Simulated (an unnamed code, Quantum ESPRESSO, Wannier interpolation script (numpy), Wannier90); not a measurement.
# Spin Hall response of 2H PtSeTe monolayer, part 2 of 2

Wanted: a Wannier model of 2H PtSeTe monolayer with spin–orbit coupling and its spin Hall conductivity.

Quantum ESPRESSO and Wannier90; PBE, plane waves, spinors with spin–orbit coupling; Wannier interpolation.

So far. Step 4 (SCF on spinors): The run, held to time reversal, converged; its Fermi energy lies at 1.62 eV on this program's zero.

## 8. Wannier90

Level of this step: PBE plane-wave DFT on spinors with spin-orbit coupling, PseudoDojo norm-conserving fully relativistic potentials; Wannier functions (Wannier90).

The subspace is chosen for smoothness across the zone with the frozen states kept; with no localisation steps the functions are the projections of the trial orbitals on that subspace.

File w.win:

```
num_wann = 28
num_bands = 94
exclude_bands = 1-28
dis_win_max = 19.18
dis_froz_max = 3.91
dis_num_iter = 100
dis_conv_tol = 1e-7
dis_mix_ratio = 0.8
num_iter = 0
conv_tol = 1e-6
conv_window = 4
num_print_cycles = 50
guiding_centres = true
spinors = true
spn_formatted = true
write_u_matrices = true
begin projections
f=-0.000000,-0.000000,0.501371:s;d
f=0.333333,0.666667,0.589771:s;p
f=0.333333,0.666667,0.408858:s;p
end projections
begin unit_cell_cart
ang
 3.80149706 -0.00000000 0.00000000
 -1.90074853 3.29219303 0.00000000
 0.00000000 0.00000000 16.43000000
end unit_cell_cart
begin atoms_frac
Pt -0.00000000 -0.00000000 0.50137142
Se 0.33333333 0.66666667 0.58977100
Te 0.33333333 0.66666667 0.40885758
end atoms_frac
mp_grid = 4 4 1
begin kpoints
 0.0000000000 0.0000000000 0.0000000000
 0.0000000000 0.2500000000 0.0000000000
 0.0000000000 0.5000000000 0.0000000000
 ... (the rest of the uniform mesh)
end kpoints
```

Command:

```sh
OMP_NUM_THREADS=1 mpirun -n 4 wannier90.x w > wannier90.out
```

Output:

```text
[excerpt: banners, tables of k-points and intermediate centres left out]
                                    SYSTEM
                                    ------
                              Lattice Vectors (Ang)
                    a_1     3.801497  -0.000000   0.000000
                    a_2    -1.900749   3.292193   0.000000
                    a_3     0.000000   0.000000  16.430000
                   Unit Cell Volume:     205.62576  (Ang^3)
                        Reciprocal-Space Vectors (Ang^-1)
                    b_1     1.652819   0.954255  -0.000000
                    b_2     0.000000   1.908511  -0.000000
                    b_3    -0.000000  -0.000000   0.382422
 *----------------------------------------------------------------------------*
 |   Site       Fractional Coordinate          Cartesian Coordinate (Ang)     |
 +----------------------------------------------------------------------------+
 | pt   1   0.00000   0.00000   0.50137   |    0.00000   0.00000   8.23753    |
 | se   1   0.33333   0.66667   0.58977   |   -0.00000   2.19480   9.68994    |
 | te   1   0.33333   0.66667   0.40886   |   -0.00000   2.19480   6.71753    |
 *----------------------------------------------------------------------------*
                                ------------
[... cut ...]
  WF centre and spread   10  (  0.000000, -0.046406,  8.227749 )     1.06002506
  WF centre and spread   11  ( -0.000000,  0.046403,  8.227750 )     1.06001225
  WF centre and spread   12  ( -0.000000,  0.046403,  8.227750 )     1.06001227
  WF centre and spread   13  ( -0.000019,  2.194806,  9.673862 )     1.16363132
  WF centre and spread   14  ( -0.000019,  2.194806,  9.673862 )     1.16363132
  WF centre and spread   15  ( -0.000008,  2.194800,  9.698019 )     2.04506650
  WF centre and spread   16  ( -0.000008,  2.194800,  9.698019 )     2.04506650
  WF centre and spread   17  (  0.000004,  2.275057,  9.556607 )     2.18406010
  WF centre and spread   18  (  0.000004,  2.275057,  9.556607 )     2.18406004
  WF centre and spread   19  ( -0.000002,  2.109752,  9.556633 )     2.18419708
  WF centre and spread   20  ( -0.000002,  2.109752,  9.556633 )     2.18419717
  WF centre and spread   21  ( -0.000021,  2.194807,  6.736403 )     1.41742143
  WF centre and spread   22  ( -0.000020,  2.194807,  6.736403 )     1.41742144
  WF centre and spread   23  ( -0.000029,  2.194812,  6.597748 )     2.38953757
  WF centre and spread   24  ( -0.000029,  2.194812,  6.597748 )     2.38953759
  WF centre and spread   25  ( -0.000027,  2.133964,  6.688954 )     2.16599009
  WF centre and spread   26  ( -0.000026,  2.133964,  6.688953 )     2.16598991
  WF centre and spread   27  ( -0.000019,  2.258941,  6.688901 )     2.16616933
  WF centre and spread   28  ( -0.000019,  2.258941,  6.688901 )     2.16616952
  Sum of centres and spreads ( -0.000814, 35.114319,227.948242 )    45.84219841
         Spreads (Ang^2)       Omega I      =    33.167150234
        ================       Omega D      =     0.056330068
                               Omega OD     =    12.618718027
    Final Spread (Ang^2)       Omega Total  =    45.842198329
 Writing checkpoint file w.chk... done
 *---------------------------------------------------------------------------*
 |                               PLOTTING                                    |
 *---------------------------------------------------------------------------*
 *===========================================================================*
 *===========================================================================*
 All done: wannier90 exiting
```

The job ended (4 MPI ranks of Arm Neoverse N1, shared host).

Wannier90's subspace iteration was stopped at its cap, which is common practice; the check of the interpolation is the first test of the model.

Numbers from this step:

```
gauge-invariant spread : 33.17 Å²
diagonal spread        : 0.05633 Å²
off-diagonal spread    : 12.62 Å²
total spread           : 45.84 Å²
```

## 9. Check of the interpolation

Before any sum the model is held against the path.

File w.win:

```
(the same file with)
geninterp = true
```

Command:

```sh
OMP_NUM_THREADS=1 postw90.x w > geninterp.out
```

Output:

```text
[excerpt: banners, tables of k-points and intermediate centres left out]
                                    SYSTEM
                                    ------
                              Lattice Vectors (Ang)
                    a_1     3.801497  -0.000000   0.000000
                    a_2    -1.900749   3.292193   0.000000
                    a_3     0.000000   0.000000  16.430000
                   Unit Cell Volume:     205.62576  (Ang^3)
                        Reciprocal-Space Vectors (Ang^-1)
                    b_1     1.652819   0.954255  -0.000000
                    b_2     0.000000   1.908511  -0.000000
                    b_3    -0.000000  -0.000000   0.382422
 *----------------------------------------------------------------------------*
 |   Site       Fractional Coordinate          Cartesian Coordinate (Ang)     |
 +----------------------------------------------------------------------------+
 | pt   1   0.00000   0.00000   0.50137   |    0.00000   0.00000   8.23753    |
 | se   1   0.33333   0.66667   0.58977   |   -0.00000   2.19480   9.68994    |
 | te   1   0.33333   0.66667   0.40886   |   -0.00000   2.19480   6.71753    |
 *----------------------------------------------------------------------------*
 *-------------------------------- POSTW90 -----------------------------------*
 |  Number of Wannier Functions               :                28             |
 |  Number of electrons per state             :                 1             |
 |  Scissor shift applied to conduction bands :             0.000             |
 |  Number of valence bands                   :       not defined             |
 |  Fermi energy (eV)                         :             0.000             |
 |  Output verbosity (1=low, 5=high)          :                 1             |
[... cut ...]
 *----------------------------------------------------------------------------*
 *----------------------------------------------------------------------------*
 *------------------------Generic Band Interpolation--------------------------*
 |  Compute Properties at given k-points      :                 T             |
 |  Calculate band gradients                  :                 F             |
 |  Write data into a single file             :                 T             |
 *----------------------------------------------------------------------------*
 *---------------------------------- K-MESH ----------------------------------*
 +----------------------------------------------------------------------------+
 |                    Distance to Nearest-Neighbour Shells                    |
 |                    ------------------------------------                    |
 |          Shell             Distance (Ang^-1)          Multiplicity         |
 |          -----             -----------------          ------------         |
 +----------------------------------------------------------------------------+
 | The b-vectors are chosen automatically                                     |
 | The following shells are used:                       1,  2                 |
 +----------------------------------------------------------------------------+
 |                        Shell   # Nearest-Neighbours                        |
 |                        -----   --------------------                        |
 |                          1               2                                 |
 |                          2               6                                 |
 +----------------------------------------------------------------------------+
 | Completeness relation is fully satisfied [Eq. (B1), PRB 56, 12847 (1997)]  |
 +----------------------------------------------------------------------------+
 |                  b_k Vectors (Ang^-1) and Weights (Ang^2)                  |
 |                  ----------------------------------------                  |
 |            No.         b_k(x)      b_k(y)      b_k(z)        w_b           |
 |            ---        --------------------------------     --------        |
 +----------------------------------------------------------------------------+
 |                           b_k Directions (Ang^-1)                          |
 |                           -----------------------                          |
 |            No.           x           y           z                         |
 |            ---        --------------------------------                     |
 +----------------------------------------------------------------------------+
 Reading restart information from file w.chk :
 written on   at 22:59:26 ... done
 *---------------------------------------------------------------------------*
 |                      Generic Band Interpolation routines                  |
 *---------------------------------------------------------------------------*
 |                                All done.                                  |
 *---------------------------------------------------------------------------*
 *===========================================================================*
 *===========================================================================*
 All done: postw90 exiting
```

Hardware: 1 MPI rank.

Wannier model against the run's bands. The electronic bands at the labelled points (eV, zero at the Fermi level; # counts the bands kept):

```tsv
point	#15	#16	#17	#18	#19	#20	#21	#22
Γ	0.23	0.23	0.40	0.40	0.91	0.91	1.42	1.42
halfway	-1.00	-0.93	-0.48	-0.46	0.06	0.12	1.07	1.11
M	-2.25	-2.25	-1.66	-1.66	1.05	1.05	1.32	1.32
halfway	-2.52	-2.41	-1.64	-1.07	0.61	0.64	1.16	1.24
K	-2.83	-2.78	-1.54	-0.82	0.14	0.28	1.17	1.34
halfway	-1.38	-1.15	-0.89	-0.67	-0.11	0.10	1.01	1.13
Γ	0.23	0.23	0.40	0.40	0.91	0.91	1.42	1.42
```

The same for DFT:

```tsv
point	#15	#16	#17	#18	#19	#20	#21	#22
Γ	0.23	0.23	0.40	0.40	0.91	0.91	1.42	1.42
M	-2.25	-2.25	-1.66	-1.66	1.05	1.05	1.32	1.32
K	-2.84	-2.79	-1.54	-0.83	0.17	0.29	1.18	1.34
Γ	0.23	0.23	0.40	0.40	0.91	0.91	1.42	1.42
```

This step gave:

| Quantity | Value |
| --- | --- |
| miss along the path near the Fermi energy, r.m.s. | 0.0248 eV |
| miss along the path near the Fermi energy, largest | 0.1034 eV |

## 10. Sums over the zone

The spin Berry curvature peaks sharply where spin–orbit coupling splits states near the Fermi energy, so the sum is repeated on finer meshes, and a temperature smooths the occupation step.

A script takes Wannier90's subspace and gauge as they are, with no iterations of its own, and reads the exact spin matrices. Pairs of states closer than 0.02 eV are damped in the spin and orbital sums (the key broadening serves the optics alone). Meshes are rounded to multiples of the Wannier mesh, and the results are averaged over the point group, which imposes its zeros and equalities. The cell holds 16.4 Å along the normal, vacuum included. Logs give S/cm of that cell; tables and results give the sheet's conductance, and components with a current or field along the normal have no meaning.

File berry.in:

```
seed = w
model = wannier90
reduce_mesh = true
fermi_energy = 1.61940
temperature = 100
threads = 4
electrons = 22
meshes = 48 48 1  108 108 1  160 160 1
outer_window = -13.01 19.18
frozen_window = -13.01 3.91
broadening = 0.2
plane = -0.5 -0.5 -0.0  1 0 0  0 1 0
plane_points = 61
node_window = 0.2
node_mesh = 14
```

Command:

```sh
python berry.py berry.in
```

Output:

```text
Wannier interpolation of Berry-phase quantities

 bands 94, functions 28, k-points 16 (4 4 1), neighbours 8
 states in the outer window: 84 to 92; frozen: 26 to 26
 subspace: Omega_I = 33.1672 A^2 [...]; least singular value of the projections 3.45e-01; [...]; share on the trial orbitals 0.9409
 total spread 45.8422 A^2
   n      centre (A)                     spread (A^2)
   1   -0.0003    0.0002    7.6566     1.9767
   2   -0.0003    0.0002    7.6566     1.9767
   3    0.0000    0.0000    8.2241     1.0471
   4    0.0000    0.0000    8.2241     1.0471
   5    0.0000   -0.0039    8.2204     1.0306
   6    0.0000   -0.0039    8.2204     1.0306
[...]
sums are averaged over 12 operations of the point group (6 with time reversal)
 Fermi level of the model for 22 electrons at 100 K: 1.6684 eV (+49 meV from the typed one)
 model ready after 1 s

 anomalous Hall conductivity at the Fermi level (S/cm)
   mesh            T = 0: yz          zx          xy    |  T: yz          zx          xy       seconds   points summed
   48   48    1          0.0         0.0         0.0  |         0.0         0.0         0.0       1.6      2304
  108  108    1          0.0         0.0         0.0  |         0.0         0.0         0.0       0.9      1200
  160  160    1          0.0         0.0         0.0  |         0.0         0.0         0.0       1.8      2464
 mesh 48 48 1: spin Hall z:xy x:yz y:zx      92.1     -24.9      -8.9; orbital     717.4    -156.3      19.0; Nernst   0.000   0.000   0.000
 mesh 108 108 1: spin Hall z:xy x:yz y:zx      69.7     -22.6      12.1; orbital     743.7    -152.1       5.0; Nernst   0.000   0.000   0.000
 mesh 160 160 1: spin Hall z:xy x:yz y:zx      70.8     -22.8       9.9; orbital     740.6    -152.1      -0.4; Nernst   0.000   0.000   0.000
 largest part removed by the averaging on the shifted mesh 48 48 1 (noise of model and mesh): ahc 0, shc 88, ohc 112

 at the Fermi level, T = 100 K: states below 22.000, density of states 2.856 /eV a cell
[...]
plasma energies xx yy zz (eV):    2.224    2.224    0.000
[...]
spin Hall conductivity ((hbar/e) S/cm); rows current, columns field
   x        35.7        0.0        0.0
             0.0      -35.7      -22.8
             0.0       -9.9        0.0
   y         0.0      -35.7       22.8
           -35.7        0.0        0.0
             9.9        0.0        0.0
   z         0.0       70.8        0.0
           -70.8        0.0        0.0
             0.0        0.0        0.0
 orbital (atom-centred) Hall conductivity ((hbar/e) S/cm); rows current, columns field
   x        69.1        0.0        0.0
             0.0      -69.1     -152.1
             0.0        0.4        0.0
   y         0.0      -69.1      152.1
           -69.1        0.0        0.0
            -0.4        0.0        0.0
   z         0.0      740.6        0.0
          -740.6        0.0        0.0
             0.0        0.0        0.0
 Berry curvature dipole D_ab:   0.0000  -0.0141   0.0000   0.0141   0.0000   0.0000   0.0000   0.0000   0.0000

[...]
curvature map on 61 x 61 points: largest |Omega| x y z (A^2)       27.4       37.4      420.3

 touching points of neighbouring bands within 0.2 eV: 1 found (0 s; the search isn't exhaustive)
    k (fractional)              lower band  E-EF (eV)  Chern number
   0.0000   0.0000   0.0000       19       0.178 line or unresolved

 done after 9 s
```

Run time: 9.2 s. Hardware: 4 threads; peak memory 0.14 GiB.

Counting electrons on the dense mesh moves the Fermi energy by +49 meV from the typed one; the mesh and smearing of the self-consistent run and the miss of the model all enter. All sums of the script use the moved value.

The model follows the run's bands within 1.5 eV of the Fermi energy to 25 meV r.m.s. and 103 meV at worst, inside the 50 and 400 meV that were set as limits.

On the meshes from coarse to fine the spin Hall component z:xy at 100 K reads 0.391, 0.296 and 0.300 (hbar/e) e²/h. The last step changes it by about 2 %.

T = 100 K, mesh [160, 160, 1]. Table of spin Hall conductivity, z:xy by shift of the Fermi energy, zero at the neutral filling:

```tsv
shift of the Fermi energy (eV)	spin Hall conductivity, z:xy ((hbar/e) e²/h)
-1.50	0.423
-1.35	0.321
-1.20	0.204
-1.05	0.128
-0.95	0.087
-0.80	0.1
-0.65	0.079
-0.50	0.097
-0.35	0.371
-0.20	0.731
-0.05	0.598
0.00	0.3
0.05	0.383
0.20	0.842
0.35	0.528
0.50	0.648
0.65	0.865
0.80	1.37
0.95	2.15
1.05	2.85
1.20	0.579
1.35	-0.017
1.50	-0.035
```

Sign(Ω) log10(1 + |Ω|/Å²), Ω along z of the filled states over k along [1.0, 0.0, 0.0] and k along [0.0, 1.0, 0.0].

Values, 12 rows by 16 columns, each cell a mean:
```
-0.05  0.17  0.31  0.41  0.47  0.40  0.28  0.12 -0.13 -0.32 -0.45 -0.54 -0.53 -0.45 -0.36 -0.22
-0.32 -0.10  0.07  0.07  0.02  0.01  0.02  0.04 -0.10 -0.29 -0.45 -0.55 -0.57 -0.54 -0.49 -0.42
-0.48 -0.27  0.07  0.02 -0.02 -0.30 -0.14 -0.01  0.08 -0.09 -0.38 -0.53 -0.56 -0.55 -0.55 -0.54
-0.52 -0.32  0.20 -0.05 -0.55  0.72  0.31  0.16 -0.40  0.09  0.06 -0.35 -0.48 -0.49 -0.50 -0.53
-0.39 -0.27  0.20  0.41 -0.19  0.38  0.39 -0.18  0.32 -0.12  0.24  0.10 -0.20 -0.33 -0.37 -0.39
-0.17 -0.12  0.08 -0.06 -0.43  0.57  0.85 -0.02  0.06 -0.35 -0.80  0.13  0.06 -0.10 -0.14 -0.17
 0.17  0.14  0.10 -0.06 -0.13  0.80  0.35 -0.06  0.02 -0.85 -0.57  0.43  0.06 -0.08  0.12  0.17
 0.39  0.37  0.33  0.20 -0.10 -0.24  0.12 -0.32  0.18 -0.39 -0.38  0.19 -0.41 -0.20  0.27  0.39
 0.53  0.50  0.49  0.48  0.35 -0.06 -0.09  0.40 -0.16 -0.31 -0.72  0.55  0.05 -0.20  0.32  0.52
 0.54  0.55  0.55  0.56  0.53  0.38  0.09 -0.08  0.01  0.14  0.30  0.02 -0.02 -0.07  0.27  0.48
 0.42  0.49  0.54  0.57  0.55  0.45  0.29  0.10 -0.04 -0.02 -0.01 -0.02 -0.07 -0.07  0.10  0.32
 0.22  0.36  0.45  0.53  0.54  0.45  0.32  0.13 -0.12 -0.28 -0.40 -0.47 -0.41 -0.31 -0.17  0.05
```
Columns: k along [1.0, 0.0, 0.0] from -0.5 to 0.5; rows upwards: k along [0.0, 1.0, 0.0] from -0.5 to 0.5.

## 11. Summary of results

| Property | Result |
| --- | --- |
| spin Hall conductivity z:xy (spin:current,field) at 100 K | 0.3 (hbar/e) e²/h |
| orbital Hall conductivity z:xy at 100 K, atom-centred L of all projected shells | 3.14 (hbar/e) e²/h |
| Wannier functions | 28, miss along the path 25 meV r.m.s. near the Fermi energy |

In words: The spin Hall conductivity z:xy is 0.3 (hbar/e) e²/h. In doubt: the spin Hall value (on the coarsest mesh the averaging over the point group removed a part that isn't small against it). The curvature is concentrated in small spots (up to 420 Å² on the map), which is why the sums need dense meshes. Only the intrinsic part is computed; wherever there are carriers, scattering adds side-jump and skew parts of either sign.

[Logs and program files are shortened in this print: banners, set-up blocks, solver, clock and traceback lines can be left out without a mark of their own.]

[Logs are printed without paths, hosts, clocks, repeated set-up lines and the standing remarks that a program may print on its own settings, such as how far it seeks lower states.]

[Hosts, paths, dates, database ids (printed as entryN), source tags and the programs' standing remarks are cut or masked in the printed files.]

[Where a cell is said to come from a database of computed structures, the database is the Materials Project.]

[Lattice constants of own cells that a recipe calls measured were typed without a cited source.]

[This study's Quantum ESPRESSO runs used version 7.5.]
